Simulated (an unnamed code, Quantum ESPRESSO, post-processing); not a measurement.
# Ballistic transmission: 2 layers of hexagonal BN between Cu(111) leads, 2.3 Å off each face, part 3 of 3

Aim: the zero-bias transmission with pwcond for this junction: 2 layers of hexagonal BN between Cu(111) leads, 2.3 Å off each face.

Quantum ESPRESSO 7.5; plane-wave DFT, PBE, GBRV ultrasoft pseudopotentials; cross-check by the unnamed code with PAW datasets.

So far. Step 2 (SCF with pw.x): The run needed 29 iterations to bring the estimated error under 1e-07 Ry; the largest force on any atom, held or free, is 1.16 eV/Å. Step 3 (The open system): At no point does T exceed the number of channels.

### Step 4. The open system, with ewind = 2.0 and epsproj = 0.001

Level of this step: transmission by pwcond, lead and junction from one cell; plane-wave DFT, PBE, GBRV ultrasoft pseudopotentials (Quantum ESPRESSO).

A sensitivity test on the input.

Input file cond.w.in:

```
&inputcond
  outdir = './out'
  prefixt = 'scf'
  tran_file = 'cond.w.dat'
  bdl = 2.4494897430
  bds = 12.0624276517
  ikind = 1
  ewind = 2.0
  epsproj = 0.001
  nz1 = 7
  energy0 = 0.4
  denergy = -0.4
/
19
  0.00000000 0.00000000 0.00694444
  0.00000000 0.08333333 0.04166667
  0.00000000 0.16666667 0.04166667
  0.00000000 0.25000000 0.04166667
  0.00000000 0.33333333 0.04166667
  0.00000000 0.41666667 0.04166667
  0.00000000 0.50000000 0.02083333
  0.08333333 0.16666667 0.04166667
  0.08333333 0.25000000 0.08333333
  0.08333333 0.33333333 0.08333333
  0.08333333 0.41666667 0.08333333
  0.08333333 0.50000000 0.08333333
  0.16666667 0.33333333 0.04166667
  0.16666667 0.41666667 0.08333333
  0.16666667 0.50000000 0.08333333
  0.16666667 0.58333333 0.04166667
  0.25000000 0.50000000 0.04166667
  0.25000000 0.58333333 0.08333333
  0.33333333 0.66666667 0.01388889
3
```

Launch:

```console
OMP_NUM_THREADS=1 mpirun -n 4 pwcond.x -in cond.w.in > cond.w.out
```

Numbers of over 12 decimals in the logs are rounded to 6 here.

The log of the run:

```text
[banner, memory and clock lines left out]
Program PWCOND v.7.5 starts
[citation notice left out]

[...]
./out/scf.save/

     IMPORTANT: XC functional enforced from input :
     Exchange-correlation= PBE
                           (   1   4   3   4   0   0   0)
     Any further DFT definition will be discarded
     Please, verify this is what you really want

     Check: negative core charge=   -0.000001
     Reading collected, re-writing distributed wavefunctions

===== INPUT FILE containing all the regions =====

     GEOMETRY:

     lattice parameter (alat)  =       4.8639  a.u.
     the volume                =    1202.0461 (a.u.)^3
     the cross section         =      20.4881 (a.u.)^2
     l of the unit cell        =      12.0624 (alat)
     number of atoms/cell      =           16
     number of atomic types    =            3

     crystal axes: (cart. coord. in units of alat)
               a(1) = (  1.0000  0.0000  0.0000 )
               a(2) = (  0.5000  0.8660  0.0000 )
               a(3) = (  0.0000  0.0000 12.0624 )

   Cartesian axes

     site n.     atom                  positions (alat units)
          1        Cu     tau(  1)=(  0.0000  0.0000 12.0624  )
          2        Cu     tau(  2)=(  0.5000  0.2887  0.8165  )
          3        Cu     tau(  3)=(  1.0000  0.5774  1.6330  )
          4        Cu     tau(  4)=(  0.0000  0.0000  2.4495  )
          5        Cu     tau(  5)=(  0.5000  0.2887  3.2660  )
          6        Cu     tau(  6)=(  1.0000  0.5774  4.0825  )
          7        B      tau(  7)=(  1.0000  0.5774  4.9761  )
          8        N      tau(  8)=(  0.0000  0.0000  4.9761  )
          9        B      tau(  9)=(  0.0000  0.0000  6.2699  )
         10        N      tau( 10)=(  1.0000  0.5774  6.2699  )
         11        Cu     tau( 11)=(  0.0000  0.0000  7.1634  )
         12        Cu     tau( 12)=(  0.5000  0.2887  7.9799  )
         13        Cu     tau( 13)=(  1.0000  0.5774  8.7964  )
         14        Cu     tau( 14)=(  0.0000  0.0000  9.6129  )
         15        Cu     tau( 15)=(  0.5000  0.2887 10.4294  )
         16        Cu     tau( 16)=(  1.0000  0.5774 11.2459  )

     nr1s                      =           20
     nr2s                      =           20
     nr3s                      =          240
     nr1sx                     =           20
     nr2sx                     =           20
     nr3sx                     =          240
     nr1                       =           24
     nr2                       =           24
     nr3                       =          270
     nr1x                      =           24
     nr2x                      =           24
     nr3x                      =          270

 _______________________________
  Radii of nonlocal spheres:

     type       ibeta     ang. mom.          radius (alat units)
       Cu         1         0                    0.3212
       Cu         2         0                    0.3212
       Cu         3         1                    0.3212
       Cu         4         1                    0.3212
       Cu         5         2                    0.3212
       Cu         6         2                    0.3212
       B          1         0                    0.2572
       B          2         0                    0.2572
       B          3         1                    0.2572
       B          4         1                    0.2572
       N          1         0                    0.2485
       N          2         0                    0.2485
       N          3         1                    0.2485
       N          4         1                    0.2485
----- General information -----

--- T calc. with identical leads (ikind=1) ---

     nrx                       =           20
     nry                       =           20
     nz1                       =            7

     energy0               =         4.0E-01
     denergy               =        -4.0E-01
     nenergy               =          3
     ecut2d                =         4.0E+01
     ewind                 =         2.0E+00
     epsproj               =         1.0E-03

     number of k_|| points=   19
                       cryst. coord.
        k(    1) = (   0.0000000   0.0000000), wk =   0.0069444
        k(    2) = (   0.0000000   0.0833333), wk =   0.0416667
[...]
k(   19) = (   0.3333333   0.6666667), wk =   0.0138889
----- Information about left/right lead -----

     nocros                   =           18
     noins                    =           36
     norb                     =           72
     norbf                    =          212
     nrz                      =           49

      iorb      type   ibeta   ang. mom.   m       position (alat)
        1        1       1        0        1   taunew(   1)=(  0.0000  0.0000  0.0000)
        2        1       2        0        1   taunew(   2)=(  0.0000  0.0000  0.0000)
[...]
72        1       6        2        5   taunew(  72)=(  0.0000  0.0000  2.4495)
    k slab    z(k)  z(k+1)     crossing(iorb=1,norb)
    1   0.0000 0.0500 0.0500   111111111111111111000000000000000000000000000000000000000000000000000000
    2   0.0500 0.1000 0.0500   111111111111111111000000000000000000000000000000000000000000000000000000
[...]
49   2.3995 2.4495 0.0500   000000000000000000000000000000000000000000000000000000111111111111111111
----- Information about scattering region -----

     noins                    =          176
     norb                     =          212
     norbf                    =          212
     nrz                      =          191

      iorb      type   ibeta   ang. mom.   m       position (alat)
        1        1       1        0        1   taunew(   1)=(  0.0000  0.0000 -0.0000)
        2        1       2        0        1   taunew(   2)=(  0.0000  0.0000 -0.0000)
[...]
212        1       6        2        5   taunew( 212)=(  0.0000  0.0000  9.6129)
 ngper, shell number =           61           9
 ngper, n2d =           61          40
---  E-Ef =    0.4000000  k =    0.0000000   0.0000000
---  ie =          1  ik =          1
 Nchannels of the left tip =            0
 Right moving states:
   k1(2pi/a)   k2(2pi/a)   E-Ef (eV)
 Left moving states:
   k1(2pi/a)   k2(2pi/a)   E-Ef (eV)

 to transmit
          E-Ef(ev), T =    0.4000000   0.0000000
---  E-Ef =    0.0000000  k =    0.0000000   0.0000000
---  ie =          2  ik =          1
 Nchannels of the left tip =            0
 Right moving states:
   k1(2pi/a)   k2(2pi/a)   E-Ef (eV)
 Left moving states:
   k1(2pi/a)   k2(2pi/a)   E-Ef (eV)

 to transmit
          E-Ef(ev), T =    0.0000000   0.0000000
---  E-Ef =   -0.4000000  k =    0.0000000   0.0000000
---  ie =          3  ik =          1
 Nchannels of the left tip =            0
 Right moving states:
   k1(2pi/a)   k2(2pi/a)   E-Ef (eV)
 Left moving states:
   k1(2pi/a)   k2(2pi/a)   E-Ef (eV)

 to transmit
          E-Ef(ev), T =   -0.4000000   0.0000000
 ngper, shell number =           61          35
 ngper, n2d =           61          37
[... further energies and points left out ...]
---  E-Ef =    0.4000000  k =    0.3333333   0.6666667
---  ie =          1  ik =         19
 Nchannels of the left tip =            0
 Right moving states:
   k1(2pi/a)   k2(2pi/a)   E-Ef (eV)
 Left moving states:
   k1(2pi/a)   k2(2pi/a)   E-Ef (eV)

 to transmit
          E-Ef(ev), T =    0.4000000   0.0000000
---  E-Ef =    0.0000000  k =    0.3333333   0.6666667
---  ie =          2  ik =         19
 Nchannels of the left tip =            0
 Right moving states:
   k1(2pi/a)   k2(2pi/a)   E-Ef (eV)
 Left moving states:
   k1(2pi/a)   k2(2pi/a)   E-Ef (eV)

 to transmit
          E-Ef(ev), T =    0.0000000   0.0000000
---  E-Ef =   -0.4000000  k =    0.3333333   0.6666667
---  ie =          3  ik =         19
 Nchannels of the left tip =            0
 Right moving states:
   k1(2pi/a)   k2(2pi/a)   E-Ef (eV)
 Left moving states:
   k1(2pi/a)   k2(2pi/a)   E-Ef (eV)

 to transmit
          E-Ef(ev), T =   -0.4000000   0.0000000
   T_tot     0.40000      0.48528E-01
   T_tot     0.00000      0.26558E-01
   T_tot    -0.40000      0.27931E-01

[...]
```

The changed values were drawn from a wide range, not chosen for quality; the comparison shows what they did here together.

Beside the run it was changed from:

| quantity | this run | unchanged run | difference |
| --- | --- | --- | --- |
| transmission at the Fermi level, one spin | 0.01328 | 0.01332 | -4.5e-5 |
| lead channels at the Fermi level, one spin | 0.8125 | 0.8125 | 0 |

Over all energies T moves by up to 0.0015, at 0.4 eV.

The physical values in this table move by up to 0.34 %.

### Step 5. The same in the unnamed code

A second code with its own PAW datasets, on the same atoms.

Level of this step: plane-wave DFT, PBE, unnamed-code PAW (unnamed code).

Input file input.yaml:

```yaml
crystal:
  lattice:
    - [2.5738686835, 0.0, 0.0]
    - [1.2869343418, 2.2290356659, 0.0]
    - [0.0, 0.0, 31.0471047784]
  atoms:
    - { symbol: Cu, position: [0.0, 0.0, 0.0] }
    - { symbol: Cu, position: [0.333333333, 0.333333333, 0.0676892417] }
    - { symbol: Cu, position: [0.666666667, 0.666666667, 0.1353784834] }
    - { symbol: Cu, position: [0.0, 0.0, 0.2030677251] }
    - { symbol: Cu, position: [0.333333333, 0.333333333, 0.2707569669] }
    - { symbol: Cu, position: [0.666666667, 0.666666667, 0.3384462086] }
    - { symbol: B, position: [0.666666667, 0.666666667, 0.4125271902] }
    - { symbol: "N", position: [0.0, 0.0, 0.4125271902] }
    - { symbol: B, position: [0.0, 0.0, 0.519783568] }
    - { symbol: "N", position: [0.666666667, 0.666666667, 0.519783568] }
    - { symbol: Cu, position: [0.0, 0.0, 0.5938645497] }
    - { symbol: Cu, position: [0.333333333, 0.333333333, 0.6615537914] }
    - { symbol: Cu, position: [0.666666667, 0.666666667, 0.7292430331] }
    - { symbol: Cu, position: [0.0, 0.0, 0.7969322749] }
    - { symbol: Cu, position: [0.333333333, 0.333333333, 0.8646215166] }
    - { symbol: Cu, position: [0.666666667, 0.666666667, 0.9323107583] }
kpoints:
  mp_grid: { grid: [11, 11, 1] }
hamiltonian:
  xc: pbe
scf:
  occupations: { method: fermi_dirac, width: 0.1 }
  convergence: { dr2_threshold: 1.0e-08 }
output:
  transmission: { leads: [[0, 3]], e_range: [-0.4, 0.4], de: 0.4, kmesh: [12, 12] }
  write_potential: true
  write_density: true
  volumetric_format: npy
```

Launch:

```console
dft run input.yaml --threads 4 --pin off --max-ram 8192MiB --backend cpu --events-out ev --progress --plain --runs-dir out
```

The log of the run:

```text
Engine: dft, aarch64-unknown-linux-gnu
Pseudopotentials: kind: paw
Pseudopotential: Cu, paw, valence charge 19, recommended cutoff 420 eV (normal), Cu.paw
Pseudopotential: B, paw, valence charge 3, recommended cutoff 420 eV (normal), B.paw
Pseudopotential: N, paw, valence charge 5, recommended cutoff 420 eV (normal), N.paw
Functional definition: PBE
  parameter kappa = 0.804
  parameter beta = 0.066725
  exchange = pbe_x(kappa = kappa, mu = beta*pi^2/3)
  correlation = pbe_c(beta = beta)
Crystal: 16 atoms, lattice volume = 178.125 Å³
Basis set: ecut = 420 eV, 3565 PW (Γ)
Bands: 147, of which v1, the nominal top of the filled ones, is band 122 counted from 1 (121 counted from 0)
Symmetry: 12 space group operations
Space group: P-3m1 (ITA 164), of the structure as read, at distance tolerance 5.6e-5 Å
k-points: 16 of 121
Non-local potential: Cu, projectors of the file, l = 0: 3, l = 1: 2, l = 2: 3, l = 3: 1
Non-local potential: B, projectors of the file, l = 0: 2, l = 1: 2, l = 2: 1
Non-local potential: N, projectors of the file, l = 0: 2, l = 1: 2, l = 2: 1
PAW form: soft (Blöchl's): semilocal exchange-correlation on the pseudo side does not see the compensation charge
PAW one-centre angular grid: Cu, 590 points (default); XC on 64 Gauss nodes
PAW one-centre angular grid: B, 110 points (default); XC on 64 Gauss nodes
PAW one-centre angular grid: N, 110 points (default); XC on 64 Gauss nodes
Initial density: superposition of atomic densities (neutral atoms: chi_scale 0, normalization atom), corrected by the library's trained network
Initial wavefunctions: pseudopotential atomic-orbital guess
Functional: x = pbe(κ = 0.804, μ = 0.219515), c = pbe(β = 0.066725)
SCF iter   1: F=—  HF=-80585.152562 eV  |F-HF|=—  |Δ(HF+E_count)|=         —  Δρ=8.73e-3  dr2=2.76e0  ethr=1.77e-3  ⟨swp⟩=5.1  Hψ=7160  notcnv=0  defer=157
preconditioner: auto → LDOS  [metal: Δε(μ)=0.158 eV  Ē_g=10.119 eV  σ=0.100 eV  W_gap=0.38  n_scr=58 (ndim 8)  ℏωp=33.8 eV  f_vac=0.031  D(μ)=2.82/eV (n_scr^D=16)  β→1.0]
SCF iter   2: F=—  HF=-80585.116685 eV  |F-HF|=—  |Δ(HF+E_count)|=   3.59e-2  Δρ=9.45e-3  dr2=8.89e-1  ethr=1.13e-3  ⟨swp⟩=2.0  Hψ=2876  notcnv=0  defer=192
SCF iter   3: F=—  HF=-80585.075746 eV  |F-HF|=—  |Δ(HF+E_count)|=   4.09e-2  Δρ=3.63e-3  dr2=2.28e-2  ethr=3.64e-4  ⟨swp⟩=2.0  Hψ=2983  notcnv=0  defer=166
SCF iter   4: F=—  HF=-80585.073871 eV  |F-HF|=—  |Δ(HF+E_count)|=   1.87e-3  Δρ=2.08e-3  dr2=8.69e-3  ethr=9.35e-6  ⟨swp⟩=2.1  Hψ=4084  notcnv=0  defer=166
SCF iter   5: F=—  HF=-80585.072901 eV  |F-HF|=—  |Δ(HF+E_count)|=   9.71e-4  Δρ=6.84e-4  dr2=9.71e-4  ethr=3.56e-6  ⟨swp⟩=2.0  Hψ=2677  notcnv=0  defer=166
SCF iter   6: F=—  HF=-80585.072810 eV  |F-HF|=—  |Δ(HF+E_count)|=   9.11e-5  Δρ=2.45e-4  dr2=6.98e-5  ethr=3.98e-7  ⟨swp⟩=2.0  Hψ=2842  notcnv=0  defer=166
SCF iter   7: F=—  HF=-80585.072786 eV  |F-HF|=—  |Δ(HF+E_count)|=   2.34e-5  Δρ=6.74e-5  dr2=1.72e-5  ethr=2.86e-8  ⟨swp⟩=2.1  Hψ=3222  notcnv=0  defer=166
SCF iter   8: F=—  HF=-80585.072832 eV  |F-HF|=—  |Δ(HF+E_count)|=   4.52e-5  Δρ=1.70e-5  dr2=1.24e-6  ethr=7.05e-9  ⟨swp⟩=1.2  Hψ=2388  notcnv=0  defer=166
SCF iter   9: F=—  HF=-80585.072832 eV  |F-HF|=—  |Δ(HF+E_count)|=   1.72e-7  Δρ=1.35e-5  dr2=2.06e-7  ethr=5.08e-10  ⟨swp⟩=2.4  Hψ=3242  notcnv=0  defer=166
SCF iter  10: F=—  HF=-80585.072832 eV  |F-HF|=—  |Δ(HF+E_count)|=   1.24e-8  Δρ=3.38e-6  dr2=2.78e-8  ethr=8.45e-11  ⟨swp⟩=2.0  Hψ=3233  notcnv=0  defer=166
SCF iter  11: F=-80585.072832 eV  HF=-80585.072832 eV  |F-HF|=1.48e-9  |Δ(HF+E_count)|=   3.73e-9  Δρ=1.41e-6  dr2=3.00e-9  ethr=4.10e-12  ⟨swp⟩=8.1  Hψ=7634  notcnv=0
SCF 1 converged in 11 iterations: F = -80585.072832 eV  dr2 = 3.00e-9
  greatest PAW one-centre occupation: 1.000 electrons in one spin orbital (limit 2), on the Cu atom at site 10 (counted from 0), in its partial waves of l = 0
transmission: 76 of 741 steps passed
transmission: 150 of 741 steps passed
[...]
transmission: 741 of 741 steps passed
SCF converged after 11 iterations
Free energy (F): -80585.072832 eV
Harris-Foulkes:  -80585.072832 eV  (|F-HF|=1.48e-9)
Internal energy: -80584.970125 eV  (E = F + TS)
E sigma→0 (E₀):  -80585.021478 eV
Entropy (-TS):   -0.102707 eV (-6.419 meV/atom)
Fermi energy:    15.049332 eV
--- Per-component energies (eV) ---
  E_band       = -4639.355451
  E_kinetic    = 3959.388270
  E_local      = -124973.598666  (includes V_loc(G=0)·N_el)
  E_nonlocal   = 4799.209757
  E_hartree    = 59333.126118
  E_xc         = -1255.689235
  E_vxc        = -1611.217903  (∫ρ·V_xc dr)
  E_paw        = -20374.001537  (= ΣΔE_a)
  E_vpaw       = -5479.384223  (= ΣTr[D̂ρ^β])
  E_aug_tail   = 0.003209  (compensation charges beyond the density's cutoff)
  E_ewald      = -2073.408041
  E_smearing   = -0.102707  (= −TS)
  E_closure    = 0.000000  (closes the sum)
  Σ components = -80585.072832   (vs F -80585.072832, Δ=0.00e0)
--- Band table (eV; the first three rows and the last of 16) ---
  k-point 0: bands = [... 118 lower, 13.1464, 13.1464, 13.2549, 13.2549, 13.3473, 13.3473, 13.4050, 13.4050, ... 21 higher]
  k-point 1: bands = [... 118 lower, 13.1553, 13.1717, 13.2626, 13.3544, 13.3549, 13.4128, 13.5899, 14.0082, ... 21 higher]
  k-point 2: bands = [... 118 lower, 13.1828, 13.2785, 13.3720, 13.4314, 13.4669, 13.7908, 14.2090, 14.8796, ... 21 higher]
  k-point 15: bands = [... 118 lower, 17.3892, 17.3958, 17.4322, 17.4338, 17.5310, 17.6738, 17.8446, 18.0633, ... 21 higher]
--- Transmission ---
  basis      : 55 plane waves across, 39 finite elements along
  points     : 19, standing for a mesh of 12 x 12
  energies   : 3 from -0.400000 to 0.400000 eV about the Fermi level, 0.400000 eV apart; the leads are filled to 0.000000 eV, and channels, transmission and decay are at 0.000000 eV
  crystal 0  : Cu3, at the sites [0, 3], period 6.3047 Å, over 25.22 Å; its Hamiltonian steps by up to 219.5 meV: too much for a lead, lay more layers or, if its atoms are ordered, name the step of that order
    offset         : up to 0.0000 Å between an atom of the period and one for which it stands
    channels       : 8.125000e-1 a spin
    conductance    : none, the energies end too early or step too widely for 300 K: set another output.transmission.e_range or a lower de, or, where they end at an eighth of basis.ecutwfc, a higher one
    slowest decay  : 0.0868 /Å at (0.0833, 0.0000)
  junction   : crystal 0 to crystal 0, -0.35 to 24.39 Å
    transmission   : 1.237472e-2 a spin
    conductance    : none, the energies end too early or step too widely for 300 K: set another output.transmission.e_range or a lower de, or, where they end at an eighth of basis.ecutwfc, a higher one
```

The job ended after 13 s (4 threads; peak memory 0.96 GiB).

Numbers from this step:

- free energy: -80585.0728 eV
- energy at zero smearing: -80585.0215 eV
- smearing term TS: 0.1027 eV
- Fermi energy: 15.05 eV
- symmetry operations: 12
- transmission at the Fermi level, one spin: 0.01237
- step of the lead's Hamiltonian over a period: 219.5 meV

Per spin; mean over the k mesh across the current. Transmission, zone mean against energy, zero at the Fermi level:

| energy (eV) | transmission, zone mean |
| --- | --- |
| -0.400 | 0.0147 |
| 0.000 | 0.0124 |
| 0.400 | 0.0295 |

Per spin; mean over the k mesh across the current. The open channels, zone mean stays at 0.812 for energy from -0.4 to 0.4 eV.

The unnamed code finds T = 0.0124 against pwcond's 0.0133.

### Step 6. All levels side by side

All levels:

```
                   step  T at the Fermi level (per spin)  conductance (G0)  r.m.s. T(E) from the first  CPU time of the step (s)  peak memory (GiB)
                unnamed                          0.01237                 -                           0                     49.92              0.957
                 pwcond                          0.01332           0.01332                    0.002299                         -                  -
pwcond, changed setting                          0.01328           0.01328                    0.003095                         -                  -
```

Per spin; mean over the k mesh across the current. The transmission, zone mean by energy, zero at the Fermi level:

| energy (eV) | unnamed code | pwcond | pwcond, changed setting |
| --- | --- | --- | --- |
| -0.400 | 0.0147 | 0.0136 | 0.0140 |
| 0.000 | 0.0124 | 0.0133 | 0.0133 |
| 0.400 | 0.0295 | 0.0258 | 0.0243 |

### Step 7. Worked from the printed numbers

The Landauer sum over the mesh, Σ w T = 0.0833 × 0.0289 + 0.0417 × 0.0409 + 0.0417 × 0.0409 + … = 0.01332.

G = 0.0133 × 77.48 µS = 1.03 µS a cell. Times the area of 5.737 Å², the resistance-area product is A/G = 55.6 fΩ m², the leads' contact resistance included.

Free electrons at 1 an atom (3 atoms in 36.2 Å³) have k_F = 1.349 1/Å and offer A k_F²/4π = 0.83 channels per spin; the lead has 0.81 on this mesh.

### Step 8. Results

| Item | Value |
| --- | --- |
| conductance from T at the Fermi level, a cell (G₀ = 2e²/h) | 0.0133 G₀ |
| conductance per area | 18.0 S/μm² |
| lead channels per spin | 0.81 |
| the same conductance by the unnamed code | 0.0124 G₀ |

**Reading.** The junction conducts 0.0133 G₀ a cell at the Fermi level (PBE, GBRV ultrasoft). At the Fermi level the junction passes 1.6 % of what the leads offer. At the Fermi level pwcond and the unnamed code differ by 7.7 %. The unnamed code finds a step of 220 meV across the lead's period inside the junction cell: the lead is too short to be bulk-like, which bears on both codes. The mean rests on 19 distinct points, the heaviest weighing 0.08, and the mesh was not tested, so even the second digit is unsure. Over -0.4 to 0.4 eV, T lies between 0.013 and 0.026 per spin. The geometry is as built, not relaxed, and the leads are short. A semilocal barrier gap is too small, so real barriers mostly pass less.

[Logs are printed without paths, hosts, clocks, repeated set-up lines and the standing remarks that a program may print on its own settings, such as how far it seeks lower states.]

[Hosts, paths, dates, database ids (printed as entryN), source tags and the programs' standing remarks are cut or masked in the printed files.]

[Maps of the electrostatic potential energy from the unnamed code leave out the sawtooth potential of an applied field or a dipole correction, so their vacuum need not be flat; planar profiles and work functions include it.]
